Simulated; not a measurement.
# KMgF3 (001), MgF2 faces on Al(100): work function and capacitance, part 2 of 5

Aim: how a film of KMgF3 (001), MgF2 faces changes the work function of Al(100), and how thick it looks to a field.

Plane-wave DFT, r2SCAN-D4, built-in PAW (the session's first sound run).

So far, work function, upper face (eV): step 2 (the bare metal) 4.37.

### 3. Film on the metal, relaxed, 16 atoms, units 1

System of this step: 1 unit of KMgF3 (001), MgF2 faces on Al(100). The cell holds 16 atoms: 8 Al, 2 Mg, 5 F and 1 K. Its edges and angles: a = 3.990 Å, b = 3.990 Å, c = 30.138 Å, α = 90.0°, β = 90.0°, γ = 90.0°. Regions: metal, 8 atoms (8 Al); film, 8 atoms (2 Mg, 5 F and 1 K). Vacuum lies along c.

The structure is relaxed first, because levels and dipoles at a surface follow the positions of the outer atoms.

Contents of input.yaml:

```yaml
crystal:
  lattice:
    - [3.99, 0.0, 0.0]
    - [0.0, 3.99, 0.0]
    - [0.0, 0.0, 30.1379734636]
  atoms:
    - { symbol: Al, position: [0.0, 0.5, 0.2986265819] }
    - { symbol: Al, position: [0.5, 0.0, 0.2986265819] }
    - { symbol: Al, position: [0.0, 0.0, 0.3666246671] }
    - { symbol: Al, position: [0.5, 0.5, 0.3666246671] }
    - { symbol: Al, position: [0.0, 0.5, 0.4346227523] }
    - { symbol: Al, position: [0.5, 0.0, 0.4346227523] }
    - { symbol: Al, position: [0.0, 0.0, 0.5026208375] }
    - { symbol: Al, position: [0.5, 0.5, 0.5026208375] }
    - { symbol: Mg, position: [0.5, 0.0, 0.5689823002] }
    - { symbol: F, position: [0.0, 0.0, 0.5689823002] }
    - { symbol: F, position: [0.5, 0.5, 0.5689823002] }
    - { symbol: K, position: [0.0, 0.5, 0.6351778591] }
    - { symbol: F, position: [0.5, 0.0, 0.6351778591] }
    - { symbol: Mg, position: [0.5, 0.0, 0.7013734181] }
    - { symbol: F, position: [0.0, 0.0, 0.7013734181] }
    - { symbol: F, position: [0.5, 0.5, 0.7013734181] }
kpoints:
  mp_grid: { grid: [8, 8, 1] }
hamiltonian:
  xc: r2scan
  dispersion: d4
scf:
  occupations: { method: fermi_dirac, width: 0.1 }
  convergence: { dr2_threshold: 1.0e-09 }
efield:
  axis: 3
  dipole_correction: true
  ramp_position: 0.97
  ramp_width: 0.06
relax:
  f_tol: 0.01
  max_steps: 90
  constraints: [{ sites: [0, 1, 2, 3] }]
output:
  write_potential: true
  write_density: true
  volumetric_format: npy
```

Run with:

```bash
$ dft run input.yaml --threads 4 --pin off --max-ram 12288MiB --backend cpu --events-out ev --progress --plain --runs-dir out
```

Numbers of over 12 decimals in the logs are rounded to 6 here.

What it wrote:

```text
[...]
Crystal: 16 atoms, lattice volume = 479.800 Å³
Basis set: ecut = 500 eV, 12181 PW (Γ), exchange–correlation on 120×120×900 points (64 copies of the dense FFT grid, shifted against one another)
Bands: 60, of which v1, the nominal top of the filled ones, is band 44 counted from 1 (43 counted from 0)
Symmetry: 8 space group operations
[...]
k-points: 15 of 64
[...]
SCF iter   1: F=—  HF=-13778.793977 eV  |F-HF|=—  |Δ(HF+E_count)|=         —  Δρ=4.25e-3  dr2=4.07e-1  dr2_τ=1.97e-1  ethr=1.77e-3  p=0.145 e·Å  D=5.46e-2 V/Å  ΔV_dip=-1.64 eV  dr2_dipole=2.39e-1  V_vac-E_F(+/−)=2.55/4.19 eV  ⟨swp⟩=9.8  Hψ=4741  notcnv=0  defer=30
[...]
SCF iter  18: F=-13778.984945 eV  HF=-13778.984945 eV  |F-HF|=4.49e-10  |Δ(HF+E_count)|=   3.30e-9  Δρ=2.25e-7  dr2=5.39e-10  dr2_τ=1.16e-11  ethr=1.14e-12  p=0.262 e·Å  D=9.87e-2 V/Å  ΔV_dip=-2.97 eV  dr2_dipole=2.55e-10  V_vac-E_F(+/−)=1.48/4.45 eV  ⟨swp⟩=7.1  Hψ=5510  notcnv=0
WARN: efield: at this solve's end the planar-averaged density reaches 1.30e-5 e/Å³ inside the ramp window [0.9368, 0.0632] (bound 1e-5 e/Å³); the window's nearer edge stands 7.10 Å from this solve's nearest atom along the axis. Its work functions, free energy, forces, stress, dipole, levels and responses can be off, and this figure does not tell by how much. A short vacuum, a low `basis.ecutwfc` or `basis.ecutrho_ratio` and negative occupations (`scf.occupations.method`) can put density there. See the manual's quickstart, § The vacuum guard
SCF 1 converged in 18 iterations: F = -13778.984945 eV  dr2 = 5.39e-10
[...]
relax step   1: F+E_penalty+E_count = -13778.98494532 eV  Δ(F+E_penalty+E_count) = +0.000e0 eV  max|allowed force component| = 1.538e0 eV/Å  Δτ_max = 0.0000 Å  (18 SCF iters, accepted)
[...]
SCF iter  13: F=-13779.181420 eV  HF=-13779.181420 eV  |F-HF|=4.87e-10  |Δ(HF+E_count)|=  6.80e-10  Δρ=1.32e-7  dr2=3.16e-10  dr2_τ=5.31e-12  ethr=1.14e-12  p=0.255 e·Å  D=9.63e-2 V/Å  ΔV_dip=-2.90 eV  dr2_dipole=1.63e-10  V_vac-E_F(+/−)=1.55/4.46 eV  ⟨swp⟩=8.1  Hψ=5062  notcnv=0
[...]
SCF 2 converged in 13 iterations: F = -13779.181420 eV  dr2 = 3.16e-10
relax step   2: F+E_penalty+E_count = -13779.18141995 eV  Δ(F+E_penalty+E_count) = -1.965e-1 eV  max|allowed force component| = 1.031e0 eV/Å  Δτ_max = 0.1424 Å  (13 SCF iters, accepted)
[...]
SCF iter  12: F=-13779.515794 eV  HF=-13779.515794 eV  |F-HF|=2.71e-9  |Δ(HF+E_count)|=   2.95e-9  Δρ=3.77e-7  dr2=7.47e-10  dr2_τ=6.80e-11  ethr=1.14e-12  p=0.294 e·Å  D=1.11e-1 V/Å  ΔV_dip=-3.34 eV  dr2_dipole=2.05e-10  V_vac-E_F(+/−)=1.10/4.45 eV  ⟨swp⟩=7.8  Hψ=5989  notcnv=0
SCF 3 converged in 12 iterations: F = -13779.515794 eV  dr2 = 7.47e-10
relax step   3: F+E_penalty+E_count = -13779.51579417 eV  Δ(F+E_penalty+E_count) = -3.344e-1 eV  max|allowed force component| = 6.950e-1 eV/Å  Δτ_max = 0.1812 Å  (12 SCF iters, accepted)
[...]
relax step   4: F+E_penalty+E_count = -13779.68373293 eV  Δ(F+E_penalty+E_count) = -1.679e-1 eV  max|allowed force component| = 4.745e-1 eV/Å  Δτ_max = 0.1943 Å  (12 SCF iters, accepted)
[...]
relax step   5: F+E_penalty+E_count = -13779.76156013 eV  Δ(F+E_penalty+E_count) = -7.783e-2 eV  max|allowed force component| = 2.280e-1 eV/Å  Δτ_max = 0.1935 Å  (11 SCF iters, accepted)
[...]
relax step   6: F+E_penalty+E_count = -13779.83983031 eV  Δ(F+E_penalty+E_count) = -7.827e-2 eV  max|allowed force component| = 7.245e-2 eV/Å  Δτ_max = 0.2000 Å  (11 SCF iters, accepted)
[...]
relax step   7: F+E_penalty+E_count = -13779.86378645 eV  Δ(F+E_penalty+E_count) = -2.396e-2 eV  max|allowed force component| = 5.639e-2 eV/Å  Δτ_max = 0.1949 Å  (11 SCF iters, accepted)
[...]
relax step   8: F+E_penalty+E_count = -13779.86705711 eV  Δ(F+E_penalty+E_count) = -3.271e-3 eV  max|allowed force component| = 5.033e-2 eV/Å  Δτ_max = 0.0953 Å  (11 SCF iters, accepted)
[...]
relax step   9: F+E_penalty+E_count = -13779.86734015 eV  Δ(F+E_penalty+E_count) = -2.830e-4 eV  max|allowed force component| = 1.341e-2 eV/Å  Δτ_max = 0.0218 Å  (9 SCF iters, accepted)
SCF iter   1: F=—  HF=-13779.867099 eV  |F-HF|=—  |Δ(HF+E_count)|=         —  Δρ=1.19e-4  dr2=6.89e-5  dr2_τ=2.09e-3  ethr=7.41e-7  p=0.060 e·Å  D=2.27e-2 V/Å  ΔV_dip=-0.68 eV  dr2_dipole=1.77e-6  V_vac-E_F(+/−)=3.71/4.39 eV  ⟨swp⟩=2.4  Hψ=1959  notcnv=0  defer=60
[...]
SCF iter   7: F=-13779.867361 eV  HF=-13779.867361 eV  |F-HF|=3.17e-10  |Δ(HF+E_count)|=   1.02e-9  Δρ=3.25e-7  dr2=4.15e-10  dr2_τ=3.01e-11  ethr=1.14e-12  p=0.060 e·Å  D=2.25e-2 V/Å  ΔV_dip=-0.68 eV  dr2_dipole=2.11e-13  V_vac-E_F(+/−)=3.71/4.39 eV  ⟨swp⟩=8.0  Hψ=4992  notcnv=0
SCF 10 converged in 7 iterations: F = -13779.867361 eV  dr2 = 4.15e-10
relax step  10: F+E_penalty+E_count = -13779.86736082 eV  Δ(F+E_penalty+E_count) = -2.067e-5 eV  max|allowed force component| = 2.844e-3 eV/Å  Δτ_max = 0.0035 Å  (7 SCF iters, accepted)
NSCF: frozen V_eff on 15 k-points
[...]
SCF iter   4: F=-13779.867361 eV  HF=-13779.867361 eV  |F-HF|=1.05e-9  |Δ(HF+E_count)|=  3.46e-11  Δρ=1.09e-7  dr2=7.48e-10  dr2_τ=2.03e-12  ethr=1.00e-12  p=0.060 e·Å  D=2.25e-2 V/Å  ΔV_dip=-0.68 eV  dr2_dipole=2.47e-10  V_vac-E_F(+/−)=3.71/4.39 eV  ⟨swp⟩=6.5  Hψ=4756  notcnv=0
SCF 11 converged in 4 iterations: F = -13779.867361 eV  dr2 = 7.48e-10
[...]
SCF converged after 4 iterations
an eigenvalue changed by more than its tolerance at an iteration that met the thresholds in force, so the SCF went on 2 times, its first undamped step at iteration 3: the last check found none over its tolerance
Free energy (F): -13779.867361 eV
[...]
Internal energy: -13779.776744 eV  (E = F + TS)
E sigma→0 (E₀):  -13779.822053 eV
Entropy (-TS):   -0.090617 eV (-5.664 meV/atom)
Fermi energy:    1.366354 eV
Dipole field:    D = 0.022530 V/Å  (p = 0.059739 e·Å, saw-weighted, corrected)
Work function:   Φ+ = 3.7099 eV   Φ− = 4.3889 eV
[...]
--- Forces (eV/Å), atoms counted from 1 ---
  atom   1  Al    -0.00000000     0.00000000     0.10311048
  atom   2  Al    -0.00000000     0.00000000     0.08867720
  atom   3  Al    -0.00000000     0.00000000    -0.09439102
  atom   4  Al     0.00000000     0.00000000    -0.09439102
  atom   5  Al    -0.00000000     0.00000000    -0.00040095
  atom   6  Al    -0.00000000     0.00000000    -0.00023158
  atom   7  Al     0.00000000     0.00000000    -0.00077853
  atom   8  Al    -0.00000000     0.00000000    -0.00077853
  atom   9  Mg    -0.00000000     0.00000000    -0.00285128
  atom  10  F      0.00000000     0.00000000     0.00114392
  atom  11  F      0.00000000     0.00000000     0.00114392
  atom  12  K     -0.00000000     0.00000000    -0.00081764
  atom  13  F      0.00000000     0.00000000     0.00103894
  atom  14  Mg    -0.00000000     0.00000000     0.00084429
  atom  15  F     -0.00000000     0.00000000    -0.00037770
  atom  16  F     -0.00000000     0.00000000    -0.00037770
  max |Σ_I F_I| component: 5.63e-4 eV/Å
--- Band table (eV; the first three rows and the last of 15) ---
  k-point 0: bands = [... 40 lower, 0.1226, 0.3249, 0.3471, 1.8555, 1.9437, 2.2103, 2.2103, 2.9728, ... 12 higher]
  k-point 1: bands = [... 40 lower, 0.2639, 0.5201, 0.7581, 1.9164, 2.3513, 2.3735, 3.1009, 3.4629, ... 12 higher]
  k-point 2: bands = [... 40 lower, -0.1999, 0.6883, 0.8721, 2.1287, 2.5183, 2.7744, 3.4771, 3.8355, ... 12 higher]
  k-point 14: bands = [... 40 lower, -1.6222, -1.5642, -1.5022, -1.5022, 1.2592, 1.4507, 1.5211, 1.5211, ... 12 higher]
--- Relaxed structure (10 steps of the walk, 10 accepted, 0 SCFs on fresh bases) ---
  F+E_penalty+E_count = -13779.86736082 eV   max|allowed force component| = 2.844e-3 eV/Å
  atoms:
    - { symbol: Al, position: [0.0, 0.5, 0.2986265819] }
    - { symbol: Al, position: [0.5, 0.0, 0.2986265819] }
    - { symbol: Al, position: [0.0, 0.0, 0.3666246671] }
    - { symbol: Al, position: [0.5, 0.5, 0.3666246671] }
    - { symbol: Al, position: [0, 0.5, 0.433424] }
    - { symbol: Al, position: [0.5, 0.0, 0.432919] }
    - { symbol: Al, position: [0, 0.0, 0.500260] }
    - { symbol: Al, position: [0.5, 0.5, 0.500260] }
    - { symbol: Mg, position: [0.5, 0.0, 0.599045] }
    - { symbol: F, position: [0, 0.0, 0.597712] }
    - { symbol: F, position: [0.5, 0.5, 0.597712] }
    - { symbol: K, position: [0, 0.5, 0.664615] }
    - { symbol: F, position: [0.5, 0.0, 0.663765] }
    - { symbol: Mg, position: [0.5, 0.0, 0.728021] }
    - { symbol: F, position: [0, 0.0, 0.731340] }
    - { symbol: F, position: [0.5, 0.5, 0.731340] }
```

Wall time 5 min (4 threads of Arm Neoverse V1, shared host); peak memory 2 GiB; 20 min of CPU time.

Step by step:

```
step  energy less that of the first step (eV)  largest force component (eV/Å)
   1                                   0.0000                          1.5380
   2                                  -0.1965                          1.0310
   3                                  -0.5308                          0.6950
   4                                  -0.6988                          0.4745
   5                                  -0.7766                          0.2280
   6                                  -0.8549                          0.0725
   7                                  -0.8788                          0.0564
   8                                  -0.8821                          0.0503
   9                                  -0.8824                          0.0134
  10                                  -0.8824                          0.0028
```

The run keeps the 8 symmetry operations that it works with, so distortions that break them were not tested.

The atoms that moved most (Å):

```
atom     dx     dy     dz  length
 Mg9  0.000  0.000  0.906   0.906
 F16  0.000  0.000  0.903   0.903
 F15  0.000  0.000  0.903   0.903
 K12  0.000  0.000  0.887   0.887
 F10  0.000  0.000  0.866   0.866
 F11  0.000  0.000  0.866   0.866
 F13  0.000  0.000  0.862   0.862
Mg14  0.000  0.000  0.803   0.803
```

The relaxed structure:

```cif
data_structure
_symmetry_space_group_name_H-M 'P 1'
_symmetry_Int_Tables_number 1
_cell_length_a 3.9900
_cell_length_b 3.9900
_cell_length_c 30.1380
_cell_angle_alpha 90.000
_cell_angle_beta 90.000
_cell_angle_gamma 90.000
_cell_volume 479.80
loop_
_atom_site_label
_atom_site_type_symbol
_atom_site_fract_x
_atom_site_fract_y
_atom_site_fract_z
_atom_site_occupancy
Al1 Al 0.00000 0.50000 0.29863 1
Al2 Al 0.50000 0.00000 0.29863 1
Al3 Al 0.00000 0.00000 0.36662 1
Al4 Al 0.50000 0.50000 0.36662 1
Al5 Al 0.00000 0.50000 0.43342 1
Al6 Al 0.50000 0.00000 0.43292 1
Al7 Al 0.00000 0.00000 0.50026 1
Al8 Al 0.50000 0.50000 0.50026 1
Mg9 Mg 0.50000 0.00000 0.59904 1
F10 F 0.00000 0.00000 0.59771 1
F11 F 0.50000 0.50000 0.59771 1
K12 K 0.00000 0.50000 0.66461 1
F13 F 0.50000 0.00000 0.66377 1
Mg14 Mg 0.50000 0.00000 0.72802 1
F15 F 0.00000 0.00000 0.73134 1
F16 F 0.50000 0.50000 0.73134 1
```

Numbers from this step:

* energy at zero smearing: -13779.8221 eV
* work function, upper face: 3.710 eV
* work function, lower face: 4.389 eV
* dipole along the normal: 0.05974 e·Å
* step between the vacuum levels: -0.6790 eV

Running mean over 2.049 and then 3.99 Å of the planar mean; the ramp of the sawtooth is left out. The electron's electrostatic potential energy less the Fermi level by z:

z (Å), electron's electrostatic potential energy less the Fermi level (eV) and a bar from the least value:
```
        4       4.38 ##############################
        5       4.31 ##############################
        6       3.65 ############################
        7       1.87 ######################
        8      -0.36 ##############
        9      -2.56 #######
       10      -4.20 ##
       11      -4.73 
       12      -4.79 
       13      -4.78 
       14      -4.37 #
       15      -3.19 #####
       16      -2.67 #######
       17      -2.51 #######
       18      -2.56 #######
       19      -3.37 #####
       20      -3.71 ####
       21      -3.31 #####
       22      -1.85 ##########
       23      -0.08 ###############
       24       1.86 ######################
       25       3.39 ###########################
       26       3.70 ############################
```

The relaxation took 10 steps and lowered the energy by 0.88 eV; the largest force on the free atoms ends at 0.0028 eV/Å.

The work function is now 3.71 eV, -0.66 eV from the bare metal.

### 4. Atoms held, 16 atoms, units 1, field 0.1 V/Å

A sawtooth potential applies the field, turning back in the middle of the vacuum. With the dipole correction the typed value is the field outside the slab. The induced dipole is small, so the SCF threshold is tight.

Contents of input.yaml:

```yaml
crystal:
  lattice:
    - [3.99, 0.0, 0.0]
    - [0.0, 3.99, 0.0]
    - [0.0, 0.0, 30.1379734636]
  atoms:
    - { symbol: Al, position: [0.0, 0.5, 0.2986265819] }
    - { symbol: Al, position: [0.5, 0.0, 0.2986265819] }
    - { symbol: Al, position: [0.0, 0.0, 0.3666246671] }
    - { symbol: Al, position: [0.5, 0.5, 0.3666246671] }
    - { symbol: Al, position: [0.0, 0.5, 0.4334235975] }
    - { symbol: Al, position: [0.5, 0.0, 0.4329192415] }
    - { symbol: Al, position: [0.0, 0.0, 0.5002595314] }
    - { symbol: Al, position: [0.5, 0.5, 0.5002595314] }
    - { symbol: Mg, position: [0.5, 0.0, 0.5990446494] }
    - { symbol: F, position: [0.0, 0.0, 0.5977124828] }
    - { symbol: F, position: [0.5, 0.5, 0.5977124828] }
    - { symbol: K, position: [0.0, 0.5, 0.6646146702] }
    - { symbol: F, position: [0.5, 0.0, 0.6637654339] }
    - { symbol: Mg, position: [0.5, 0.0, 0.7280210598] }
    - { symbol: F, position: [0.0, 0.0, 0.731339549] }
    - { symbol: F, position: [0.5, 0.5, 0.731339549] }
kpoints:
  mp_grid: { grid: [8, 8, 1] }
hamiltonian:
  xc: r2scan
  dispersion: d4
scf:
  occupations: { method: fermi_dirac, width: 0.1 }
  convergence: { dr2_threshold: 1.0e-10 }
efield:
  axis: 3
  dipole_correction: true
  ramp_position: 0.97
  ramp_width: 0.06
  amplitude: 0.1
output:
  write_potential: true
  write_density: true
  volumetric_format: npy
```

What it wrote:

```text
[...]
Crystal: 16 atoms, lattice volume = 479.800 Å³
Basis set: ecut = 500 eV, 12181 PW (Γ), exchange–correlation on 120×120×900 points (64 copies of the dense FFT grid, shifted against one another)
Bands: 60, of which v1, the nominal top of the filled ones, is band 44 counted from 1 (43 counted from 0)
Symmetry: 8 space group operations
[...]
k-points: 15 of 64
[...]
SCF iter   1: F=—  HF=-13779.791270 eV  |F-HF|=—  |Δ(HF+E_count)|=         —  Δρ=5.54e-3  dr2=3.20e0  dr2_τ=1.87e-1  ethr=1.77e-3  p=0.026 e·Å  D=9.82e-3 V/Å  ΔV_dip=-0.30 eV  dr2_dipole=1.28e0  V_vac-E_F(+/−)=5.56/3.09 eV  ⟨swp⟩=9.1  Hψ=4698  notcnv=0  defer=28
[...]
SCF iter  14: F=-13779.878869 eV  HF=-13779.878869 eV  |F-HF|=1.95e-10  |Δ(HF+E_count)|=  1.36e-10  Δρ=1.30e-8  dr2=7.72e-13  dr2_τ=2.89e-14  ethr=1.00e-12  p=0.170 e·Å  D=6.43e-2 V/Å  ΔV_dip=-1.94 eV  dr2_dipole=7.35e-16  V_vac-E_F(+/−)=4.58/3.75 eV  ⟨swp⟩=4.1  Hψ=2155  notcnv=0
SCF 1 converged in 14 iterations: F = -13779.878869 eV  dr2 = 7.72e-13
[...]
SCF converged after 14 iterations
[...]
Free energy (F): -13779.878869 eV
[...]
Internal energy: -13779.788230 eV  (E = F + TS)
E sigma→0 (E₀):  -13779.833549 eV
Entropy (-TS):   -0.090639 eV (-5.665 meV/atom)
Fermi energy:    1.262242 eV
Dipole field:    D = 0.064297 V/Å  (p = 0.170486 e·Å, saw-weighted, corrected)
Work function:   not extracted (applied field tilts the vacuum); planar V_es + V_field profile in the machine report
[...]
--- Band table (eV; the first three rows and the last of 15) ---
  k-point 0: bands = [... 40 lower, 0.0184, 0.2209, 0.2428, 1.7518, 1.8391, 2.1063, 2.1063, 2.8603, ... 12 higher]
  k-point 1: bands = [... 40 lower, 0.1598, 0.4160, 0.6540, 1.8122, 2.2473, 2.2694, 2.9883, 3.3584, ... 12 higher]
  k-point 2: bands = [... 40 lower, -0.3026, 0.5841, 0.7680, 2.0245, 2.4145, 2.6703, 3.3641, 3.7313, ... 12 higher]
  k-point 14: bands = [... 40 lower, -1.7268, -1.6691, -1.6034, -1.6034, 1.1545, 1.3433, 1.4200, 1.4200, ... 12 higher]
```

Wall time 43 s (4 threads); peak memory 2 GiB.

Numbers from this step:

```yaml
energy_at_zero_smearing: -13779.8335 eV
dipole_along_the_normal: 0.1705 e·Å
```

The dipole is 0.170 e·Å.

### 5. Atoms held, 16 atoms, units 1, field -0.1 V/Å

input.yaml: that of step 4 with these lines changed.

```diff
@@ -35,3 +35,3 @@
   ramp_width: 0.06
-  amplitude: 0.1
+  amplitude: -0.1
 output:
```

What it wrote:

```text
[...]
Crystal: 16 atoms, lattice volume = 479.800 Å³
Basis set: ecut = 500 eV, 12181 PW (Γ), exchange–correlation on 120×120×900 points (64 copies of the dense FFT grid, shifted against one another)
Bands: 60, of which v1, the nominal top of the filled ones, is band 44 counted from 1 (43 counted from 0)
Symmetry: 8 space group operations
[...]
k-points: 15 of 64
[...]
SCF iter   1: F=—  HF=-13779.772262 eV  |F-HF|=—  |Δ(HF+E_count)|=         —  Δρ=5.85e-3  dr2=3.14e0  dr2_τ=1.96e-1  ethr=1.77e-3  p=0.026 e·Å  D=9.82e-3 V/Å  ΔV_dip=-0.30 eV  dr2_dipole=1.13e0  V_vac-E_F(+/−)=2.18/5.26 eV  ⟨swp⟩=8.9  Hψ=4699  notcnv=0  defer=28
[...]
SCF iter  16: F=-13779.866924 eV  HF=-13779.866924 eV  |F-HF|=1.46e-11  |Δ(HF+E_count)|=  1.64e-11  Δρ=2.04e-8  dr2=3.16e-11  dr2_τ=3.68e-14  ethr=1.00e-12  p=-0.051 e·Å  D=-1.92e-2 V/Å  ΔV_dip=0.58 eV  dr2_dipole=1.02e-13  V_vac-E_F(+/−)=2.78/4.98 eV  ⟨swp⟩=6.2  Hψ=1754  notcnv=0
SCF 1 converged in 16 iterations: F = -13779.866924 eV  dr2 = 3.16e-11
[...]
SCF converged after 16 iterations
[...]
Free energy (F): -13779.866924 eV
[...]
Internal energy: -13779.776330 eV  (E = F + TS)
E sigma→0 (E₀):  -13779.821627 eV
Entropy (-TS):   -0.090594 eV (-5.662 meV/atom)
Fermi energy:    1.469843 eV
Dipole field:    D = -0.019216 V/Å  (p = -0.050952 e·Å, saw-weighted, corrected)
Work function:   not extracted (applied field tilts the vacuum); planar V_es + V_field profile in the machine report
[...]
--- Band table (eV; the first three rows and the last of 15) ---
  k-point 0: bands = [... 40 lower, 0.2261, 0.4283, 0.4507, 1.9585, 2.0476, 2.3138, 2.3138, 3.0822, ... 12 higher]
  k-point 1: bands = [... 40 lower, 0.3675, 0.6236, 0.8615, 2.0199, 2.4548, 2.4770, 3.2107, 3.5666, ... 12 higher]
  k-point 2: bands = [... 40 lower, -0.0978, 0.7918, 0.9756, 2.2323, 2.6215, 2.8778, 3.5879, 3.9390, ... 12 higher]
  k-point 14: bands = [... 40 lower, -1.5182, -1.4599, -1.4015, -1.4015, 1.3633, 1.5574, 1.6216, 1.6216, ... 12 higher]
```

Elapsed: 47 s, on 4 threads; peak memory 2 GiB.

Numbers from this step:

```
energy at zero smearing : -13779.8216 eV
dipole along the normal : -0.05095 e·Å
```

The dipole is -0.0510 e·Å.

(Continued in part 3 of 5.)

[Logs are printed without paths, hosts, clocks, repeated set-up lines and the standing remarks that a program may print on its own settings, such as how far it seeks lower states.]

[Hosts, paths, dates, database ids (printed as entryN), source tags and the programs' standing remarks are cut or masked in the printed files.]

[Maps of the electrostatic potential energy from the program leave out the sawtooth potential of an applied field or a dipole correction, so their vacuum need not be flat; planar profiles and work functions include it.]
